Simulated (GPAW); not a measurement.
```xyz
4
Lattice="4.363 0.000 0.000 0.000 3.278 0.000 0.000 0.000 13.000" Properties=species:S:1:pos:R:3 subject="P (puckered monolayer): one start, several treatments of the self-energy" method="DFT, LDA, plane waves, PAW (and 3 further levels or steps)" program="GPAW 26.7.0" settings_of_one_run="cutoff 450 eV, GPAW PAW setups 1.2.1 data release, 6×8×1 k-mesh, nbands 312" cost="4 runs, 16 min in all on 4 MPI ranks of Arm Neoverse V1, shared host (the runs of this entry)" notes="The structure was relaxed with LDA. Bands and cutoff are finite, so the gap is not at the basis limit. The miss can reach some tenths of an eV and take either sign; the mesh is an error of its own." one_shot_hse06="1.241 eV" g0w0_extrapolated_in_the_cutoff="1.557 eV" one_shot_pbe0="1.851 eV" known_limits="not at the basis limit"
P     0.351    0.000    7.558
P     1.831    1.639    7.558
P     2.532    1.639    5.442
P     4.012    0.000    5.442
```

[Paths, hosts, dates, memory and timing lines, banners, echoed tables and standing remarks are left out of the program output.]

[Logs are printed without paths, hosts, clocks, repeated set-up lines and the standing remarks that a program may print on its own settings, such as how far it seeks lower states.]

[Runs of the session that timed out or met a known fault of the program may be left out.]

[Hosts, paths, dates, database ids (printed as entryN), source tags and the programs' standing remarks are cut or masked in the printed files.]
